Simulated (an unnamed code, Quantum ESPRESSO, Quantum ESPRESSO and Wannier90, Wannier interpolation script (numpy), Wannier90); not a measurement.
# free-standing square Re monolayer, spacing 2.904 A: anomalous Hall and Nernst conductivities from Wannier functions

How large a transverse current does the Berry curvature of free-standing square Re monolayer, spacing 2.904 A drive, and how does it follow the filling?

Calculated with Quantum ESPRESSO and Wannier90; PBE, plane waves, spinors with spin–orbit coupling; Wannier interpolation.

**1. The structure**

The cell holds 1 atom: 1 Re. Cell: a = 2.904 Å, b = 2.904 Å, c = 14.000 Å, α = 90.0°, β = 90.0°, γ = 90.0°. model lattice. Vacuum lies along c.

 

**2. The state with spin–orbit coupling**

Anomalous and spin Hall currents need spin–orbit coupling here, so the states are spinors from the start. The run fixes the density and the energy scale for the windows of the Wannier step. With the coupling on, the direction of the moments lowers the symmetry and decides which components may be finite.

Starting order: parallel moments, majority spin along (0.00, 0.00, 1.00).

File scf.in:

```
&control
  calculation = 'scf', prefix = 'w', outdir = './tmp', pseudo_dir = './pseudo'
/
&system
  ibrav = 0, nat = 1, ntyp = 1
  ecutwfc = 49
  occupations = 'smearing', smearing = 'gauss', degauss = 0.009996
  nbnd = 29
  noncolin = .true., lspinorb = .true.
  starting_magnetization(1) = 0.100, angle1(1) = 0.0000, angle2(1) = 0.0000
/
&electrons
  conv_thr = 1e-09, mixing_beta = 0.4, mixing_mode = 'plain', electron_maxstep = 100
/
CELL_PARAMETERS angstrom
 2.90400000 0.00000000 0.00000000
 0.00000000 2.90400000 0.00000000
 0.00000000 0.00000000 14.00000000
ATOMIC_SPECIES
 Re 1.0 Re.upf
ATOMIC_POSITIONS crystal
 Re 0.00000000 0.00000000 0.50000000
K_POINTS automatic
 7 7 1 0 0 0
```

Command:

```console
$ OMP_NUM_THREADS=1 mpirun -n 2 pw.x -nk 2 -in scf.in > scf.out
```

Log:

```text
[excerpt: banner, timings and solver notes left out]
Program PWSCF v.7.5 starts
     bravais-lattice index     =            0
     lattice parameter (alat)  =       5.4878  a.u.
     unit-cell volume          =     796.7423 (a.u.)^3
     number of atoms/cell      =            1
     number of atomic types    =            1
     number of electrons       =        15.00
     number of Kohn-Sham states=           29
     kinetic-energy cutoff     =      49.0000  Ry
     charge density cutoff     =     196.0000  Ry
     scf convergence threshold =      1.0E-09
     mixing beta               =       0.4000
     number of iterations used =            8  plain     mixing
     Exchange-correlation= PBE
                           (   1   4   3   4   0   0   0)
     Noncollinear calculation with spin-orbit
     celldm(1)=   5.487765  celldm(2)=   0.000000  celldm(3)=   0.000000
     celldm(4)=   0.000000  celldm(5)=   0.000000  celldm(6)=   0.000000
     crystal axes: (cart. coord. in units of alat)
               a(1) = (   1.000000   0.000000   0.000000 )
               a(2) = (   0.000000   1.000000   0.000000 )
               a(3) = (   0.000000   0.000000   4.820937 )
     reciprocal axes: (cart. coord. in units 2 pi/alat)
               b(1) = (  1.000000  0.000000  0.000000 )
               b(2) = (  0.000000  1.000000  0.000000 )
               b(3) = (  0.000000  0.000000  0.207429 )
     PseudoPot. # 1 for Re read from file:
     ./pseudo/Re.upf
     Pseudo is Norm-conserving + core correction, Zval = 15.0
     Generated using ONCVPSP code by D. R. Hamann
     atomic species   valence    mass     pseudopotential
     Re               15.00     1.00000     Re( 1.00)
     16 Sym. Ops., with inversion, found
   Cartesian axes
     site n.     atom                  positions (alat units)
         1        Re     tau(   1) = (   0.0000000   0.0000000   2.4104683  )
     number of k points=    10  Gaussian smearing, width (Ry)=  0.0100
                       cart. coord. in units 2pi/alat
        k(    1) = (   0.0000000   0.0000000   0.0000000), wk =   0.0204082
        k(    2) = (   0.0000000   0.1428571   0.0000000), wk =   0.0816327
        k(    3) = (   0.0000000   0.2857143   0.0000000), wk =   0.0816327
        k(    4) = (   0.0000000   0.4285714   0.0000000), wk =   0.0816327
        k(    5) = (   0.1428571   0.1428571   0.0000000), wk =   0.0816327
        k(    6) = (   0.1428571   0.2857143   0.0000000), wk =   0.1632653
        k(    7) = (   0.1428571   0.4285714   0.0000000), wk =   0.1632653
        k(    8) = (   0.2857143   0.2857143   0.0000000), wk =   0.0816327
[... cut ...]
          k = 0.1429 0.4286 0.0000 (  4617 PWs)   bands (ev):
   -81.3521 -80.9013 -51.0357 -51.0042 -40.3097 -40.2776 -39.8103 -39.7163
    -3.9525  -3.5917  -3.3655  -2.8226  -2.4345  -2.1166  -2.0850  -1.0173
    -0.2304  -0.1261   0.4016   0.7410   4.1234   4.4829   4.9940   5.0074
     6.7667   6.9356   7.5180   7.8138   8.3129
          k = 0.2857 0.2857 0.0000 (  4639 PWs)   bands (ev):
   -81.3508 -80.9000 -51.0399 -51.0079 -40.3079 -40.2539 -39.8556 -39.7390
    -3.7292  -3.4505  -2.7120  -2.3886  -2.1148  -2.0505  -1.7685  -1.5184
    -1.1655  -1.0633  -0.7160  -0.2995   4.0445   4.7620   6.0680   6.2498
     7.4698   7.6326   7.7076   7.8055   8.4409
          k = 0.2857 0.4286 0.0000 (  4639 PWs)   bands (ev):
   -81.3447 -80.8939 -51.0597 -51.0253 -40.3775 -40.2737 -39.9155 -39.7461
    -3.8205  -3.5393  -3.0576  -2.4988  -2.0495  -1.8804  -1.6311  -1.1956
    -1.1637   0.0102   1.3750   1.7390   5.1476   5.4158   5.7745   6.4419
     7.8164   7.9888   8.4545   8.8640   9.3448
          k = 0.4286 0.4286 0.0000 (  4642 PWs)   bands (ev):
   -81.3385 -80.8877 -51.0791 -51.0423 -40.4388 -40.2798 -39.9873 -39.7597
    -4.4858  -4.1937  -2.9527  -2.5501  -2.3793  -1.8777  -1.4819   0.2861
     1.0032   1.4146   2.4381   2.8059   5.0924   5.4678   7.1920   8.0596
     8.2846   8.7784   8.9380   9.2806   9.5502
     the Fermi energy is    -1.2666 ev
!    total energy              =    -173.57431772 Ry
     estimated scf accuracy    <          5.0E-10 Ry
     smearing contrib. (-TS)   =      -0.00200934 Ry
     internal energy E=F+TS    =    -173.57230838 Ry
     The total energy is F=E-TS. E is the sum of the following terms:
     one-electron contribution =    -364.84541680 Ry
     hartree contribution      =     178.44151358 Ry
     xc contribution           =     -34.24528309 Ry
     ewald contribution        =      47.07687793 Ry
     total magnetization       =     0.00     0.00     1.31 Bohr mag/cell
     absolute magnetization    =     1.32 Bohr mag/cell
     convergence has been achieved in  15 iterations
     XML data file, charge density, pseudopotentials, collected wavefunctions
     Called by init_run:
     Called by electrons:
     Called by c_bands:
     Called by *egterg:
     Called by h_psi:
                                        0.00s GPU  (     327 calls)
     General routines
     Parallel routines
=------------------------------------------------------------------------------=
   JOB DONE.
=------------------------------------------------------------------------------=
=------------------------------------------------------------------------------=
   JOB DONE.
=------------------------------------------------------------------------------=
```

Elapsed: 27 s, on 2 MPI ranks of Arm Neoverse V2, shared host.

Numbers from this step:

| Quantity | Value |
| --- | --- |
| Fermi energy | -1.267 eV |
| magnetization | 0, 0, 1.31 μB |
| absolute magnetization | 1.32 μB |

Spin moment in the sphere by atom:

| atom | x (μB) | y (μB) | z (μB) | size |
| --- | --- | --- | --- | --- |
| Re1 | 0.000 | 0.000 | 0.972 | 0.972 |

The run ends ferromagnetic, in the typed pattern.

**3. States along a path**

A path that lies mostly off the mesh serves as the test of the interpolation.

File bands.in:

```
&control
  calculation = 'bands', prefix = 'w', outdir = './tmp', pseudo_dir = './pseudo', verbosity = 'low'
/
&system
  ibrav = 0, nat = 1, ntyp = 1
  ecutwfc = 49
  occupations = 'smearing', smearing = 'gauss', degauss = 0.009996
  nbnd = 29
  noncolin = .true., lspinorb = .true.
  starting_magnetization(1) = 0.100, angle1(1) = 0.0000, angle2(1) = 0.0000
/
&electrons
  conv_thr = 1e-09, mixing_beta = 0.4, mixing_mode = 'plain', electron_maxstep = 100, diago_full_acc = .true.
/
CELL_PARAMETERS angstrom
 2.90400000 0.00000000 0.00000000
 0.00000000 2.90400000 0.00000000
 0.00000000 0.00000000 14.00000000
ATOMIC_SPECIES
 Re 1.0 Re.upf
ATOMIC_POSITIONS crystal
 Re 0.00000000 0.00000000 0.50000000
K_POINTS crystal_b
4
 0.00000000 0.00000000 0.00000000 10
 0.00000000 0.50000000 0.00000000 10
 0.50000000 0.50000000 0.00000000 10
 0.00000000 0.00000000 0.00000000 10
```

Command:

```console
$ OMP_NUM_THREADS=1 mpirun -n 2 pw.x -nk 2 -in bands.in > bands.out
```

Log:

```text
[excerpt: banner, timings and solver notes left out]
[banner, memory and clock lines left out]
     bravais-lattice index     =            0
     lattice parameter (alat)  =       5.4878  a.u.
     unit-cell volume          =     796.7423 (a.u.)^3
     number of atoms/cell      =            1
     number of atomic types    =            1
     number of electrons       =        15.00
     number of Kohn-Sham states=           29
     kinetic-energy cutoff     =      49.0000  Ry
     charge density cutoff     =     196.0000  Ry
     Exchange-correlation= PBE
[...]
-0.3922   0.1115   0.1933   0.6102   1.0038   1.1055   3.4065   3.5756
     4.4132   4.5756   5.0934   5.3215   7.8803
          k = 0.0000 0.0000 0.0000 (  4595 PWs)   bands (ev):
   -81.3723 -80.9216 -50.9670 -50.9441 -40.2005 -40.0556 -39.6953 -39.6013
    -6.8294  -6.5433  -4.4979  -4.0941  -3.1724  -1.7385  -0.5339  -0.4065
    -0.3347   0.0723   0.1928   0.2621   0.9327   1.2224   3.3223   3.4909
     4.3055   4.4635   5.0132   5.2430   7.7713
     XML data file, pseudopotentials, collected wavefunctions
                                        0.00s GPU  (     884 calls)
                                        0.00s GPU  (     884 calls)
```

Wall time 42 s (2 MPI ranks); 84 s of CPU time.

**4. States on the Wannier mesh**

This interface needs every point of a uniform mesh, without symmetry, and many empty states for the outer window.

File nscf.in:

```
&control
  calculation = 'nscf', prefix = 'w', outdir = './tmp', pseudo_dir = './pseudo', verbosity = 'low'
/
&system
  ibrav = 0, nat = 1, ntyp = 1
  ecutwfc = 49
  occupations = 'smearing', smearing = 'gauss', degauss = 0.009996
  nbnd = 89
  noncolin = .true., lspinorb = .true.
  starting_magnetization(1) = 0.100, angle1(1) = 0.0000, angle2(1) = 0.0000
  nosym = .true., noinv = .true.
/
&electrons
  conv_thr = 1e-09, mixing_beta = 0.4, mixing_mode = 'plain', electron_maxstep = 100, diago_full_acc = .true.
/
CELL_PARAMETERS angstrom
 2.90400000 0.00000000 0.00000000
 0.00000000 2.90400000 0.00000000
 0.00000000 0.00000000 14.00000000
ATOMIC_SPECIES
 Re 1.0 Re.upf
ATOMIC_POSITIONS crystal
 Re 0.00000000 0.00000000 0.50000000
K_POINTS crystal
25
 0.0000000000 0.0000000000 0.0000000000 0.04000000
 0.0000000000 0.2000000000 0.0000000000 0.04000000
 0.0000000000 0.4000000000 0.0000000000 0.04000000
 ... (the rest of the uniform mesh)
```

Command:

```console
$ OMP_NUM_THREADS=1 mpirun -n 2 pw.x -nk 2 -in nscf.in > nscf.out
```

Log:

```text
[excerpt: banner, timings and solver notes left out]
[banner, memory and clock lines left out]
     bravais-lattice index     =            0
     lattice parameter (alat)  =       5.4878  a.u.
     unit-cell volume          =     796.7423 (a.u.)^3
     number of atoms/cell      =            1
     number of atomic types    =            1
     number of electrons       =        15.00
     number of Kohn-Sham states=           89
     kinetic-energy cutoff     =      49.0000  Ry
     charge density cutoff     =     196.0000  Ry
[...]
19.1206  19.5863  19.6652  19.8500  19.8746  19.9419  20.0425  20.1381
    20.3302  20.8276  21.1769  21.4547  22.0125  22.3266  22.5843  22.6145
    22.6392  22.8583  23.5525  23.9022  24.3917  24.7785  25.1065  25.4463
    25.6104  25.6189  26.0071  26.0606  26.1838  26.5287  26.5654  26.6705
    27.0595
     the Fermi energy is    -1.3730 ev
     (compare with:    -1.2666 eV, computed in scf)
     XML data file, pseudopotentials, collected wavefunctions
                                        0.00s GPU  (     760 calls)
                                        0.00s GPU  (     760 calls)
```

Run time: 2.5 min. Hardware: 2 MPI ranks.

**5. Overlaps, projections and spin matrices**

Overlaps between neighbouring points give spreads and the position operator; the spin matrices serve the spin current.

File pw2wan.in:

```
&inputpp
  outdir = './tmp', prefix = 'w', seedname = 'w'
  write_mmn = .true., write_amn = .true., write_spn = .true., spn_formatted = .true.
/
```

Command:

```console
$ OMP_NUM_THREADS=1 mpirun -n 2 pw2wannier90.x -in pw2wan.in > pw2wannier90.out
```

Log:

```text
[excerpt: banner, timings and solver notes left out]
[banner, memory and clock lines left out]
     Reading nscf_save data
     ./tmp/w.save/
     IMPORTANT: XC functional enforced from input :
     Exchange-correlation= PBE
                           (   1   4   3   4   0   0   0)
     Any further DFT definition will be discarded
     Please, verify this is what you really want
     Reading collected, re-writing distributed wavefunctions
      Spin CASE ( non-collinear )
  Wannier mode is: standalone
  -----------------
  *** Reading nnkp
  -----------------
[...]
0.000000    0.000000    2.410468  1  1  1    1.000000
[... cut ...]
  *** Compute  A projections
  Number of local k points =       25
  AMN calculated
  ---------------
  *** Compute  M
  ---------------
  Number of local k points =       25
  MMN calculated
  ------------------
  *** Compute  Spin
  ------------------
  Number of local k points =       25
  SPIN calculated
  *** Orbital terms are not computed
  *** SHC terms are not computed
  ----------------
  *** Write bands
  ----------------
  *** Plot info is not printed
  *** Parity info is not printed
  ------------
  *** Stop pp
  ------------
     Internal routines:
     Internal routines:
```

It took 20 s on 2 MPI ranks.

**6. Wannier90**

The subspace is chosen for smoothness across the zone with the frozen states kept; with no localisation steps the functions are the projections of the trial orbitals on that subspace.

File w.win:

```
num_wann = 18
num_bands = 81
exclude_bands = 1-8
dis_win_max = 25.54
dis_froz_max = 1.73
dis_num_iter = 100
dis_conv_tol = 1e-7
dis_mix_ratio = 0.8
num_iter = 0
conv_tol = 1e-6
conv_window = 4
num_print_cycles = 50
guiding_centres = true
spinors = true
spn_formatted = true
write_u_matrices = true
begin projections
f=0.000000,0.000000,0.500000:s;p;d
end projections
begin unit_cell_cart
ang
 2.90400000 0.00000000 0.00000000
 0.00000000 2.90400000 0.00000000
 0.00000000 0.00000000 14.00000000
end unit_cell_cart
begin atoms_frac
Re 0.00000000 0.00000000 0.50000000
end atoms_frac
mp_grid = 5 5 1
begin kpoints
 0.0000000000 0.0000000000 0.0000000000
 0.0000000000 0.2000000000 0.0000000000
 0.0000000000 0.4000000000 0.0000000000
 ... (the rest of the uniform mesh)
end kpoints
```

Command:

```console
$ OMP_NUM_THREADS=1 mpirun -n 2 wannier90.x w > wannier90.out
```

Log:

```text
[excerpt: banners, tables of k-points and intermediate centres left out]
                                    SYSTEM
                                    ------
                              Lattice Vectors (Ang)
                    a_1     2.904000   0.000000   0.000000
                    a_2     0.000000   2.904000   0.000000
                    a_3     0.000000   0.000000  14.000000
                   Unit Cell Volume:     118.06502  (Ang^3)
                        Reciprocal-Space Vectors (Ang^-1)
                    b_1     2.163631   0.000000   0.000000
                    b_2     0.000000   2.163631   0.000000
                    b_3     0.000000   0.000000   0.448799
 *----------------------------------------------------------------------------*
 |   Site       Fractional Coordinate          Cartesian Coordinate (Ang)     |
 +----------------------------------------------------------------------------+
 | re   1   0.00000   0.00000   0.50000   |    0.00000   0.00000   7.00000    |
 *----------------------------------------------------------------------------*
                                ------------
                                K-POINT GRID
                                ------------
[... cut ...]
 Final State
  WF centre and spread    1  ( -0.000000,  0.000000,  7.000000 )     2.20456438
  WF centre and spread    2  ( -0.000000, -0.000000,  7.000000 )     2.22708761
  WF centre and spread    3  ( -0.000000,  0.000000,  7.000000 )     3.11517643
  WF centre and spread    4  (  0.000000, -0.000000,  7.000000 )     2.75479126
  WF centre and spread    5  ( -0.000000, -0.000000,  7.000000 )     2.69705729
  WF centre and spread    6  ( -0.000000,  0.000000,  7.000000 )     2.75394966
  WF centre and spread    7  (  0.000000,  0.000000,  7.000000 )     2.69705729
  WF centre and spread    8  (  0.000000, -0.000000,  7.000000 )     2.75394966
  WF centre and spread    9  ( -0.000000,  0.000000,  7.000000 )     1.12974281
  WF centre and spread   10  ( -0.000000, -0.000000,  7.000000 )     1.21794749
  WF centre and spread   11  ( -0.000000, -0.000000,  7.000000 )     1.19395007
  WF centre and spread   12  ( -0.000000, -0.000000,  7.000000 )     1.22146350
  WF centre and spread   13  ( -0.000000,  0.000000,  7.000000 )     1.19395007
  WF centre and spread   14  ( -0.000000, -0.000000,  7.000000 )     1.22146350
  WF centre and spread   15  (  0.000000,  0.000000,  7.000000 )     0.97263985
  WF centre and spread   16  (  0.000000,  0.000000,  7.000000 )     0.97392538
  WF centre and spread   17  ( -0.000000,  0.000000,  7.000000 )     1.12006333
  WF centre and spread   18  (  0.000000,  0.000000,  7.000000 )     1.13835425
  Sum of centres and spreads (  0.000000,  0.000000,126.000000 )    32.58713384
         Spreads (Ang^2)       Omega I      =    20.003183053
        ================       Omega D      =     0.004754055
                               Omega OD     =    12.579196731
    Final Spread (Ang^2)       Omega Total  =    32.587133839
 Writing checkpoint file w.chk... done
 *---------------------------------------------------------------------------*
 |                               PLOTTING                                    |
 *---------------------------------------------------------------------------*
 *===========================================================================*
 *===========================================================================*
 All done: wannier90 exiting
```

Wannier90's subspace iteration was stopped at its cap, which is common practice; the check of the interpolation is the first test of the model.

Numbers from this step:

```yaml
gauge_invariant_spread: 20.00 Å²
diagonal_spread: 0.004754 Å²
off_diagonal_spread: 12.58 Å²
total_spread: 32.59 Å²
```

(Continued in part 2 of 3.)

[Logs and program files are shortened in this print: banners, set-up blocks, solver, clock and traceback lines can be left out without a mark of their own.]

[Logs are printed without paths, hosts, clocks, repeated set-up lines and the standing remarks that a program may print on its own settings, such as how far it seeks lower states.]

[Hosts, paths, dates, database ids (printed as entryN), source tags and the programs' standing remarks are cut or masked in the printed files.]

[Where a cell is said to come from a database of computed structures, the database is the Materials Project.]

[Lattice constants of own cells that a recipe calls measured were typed without a cited source.]
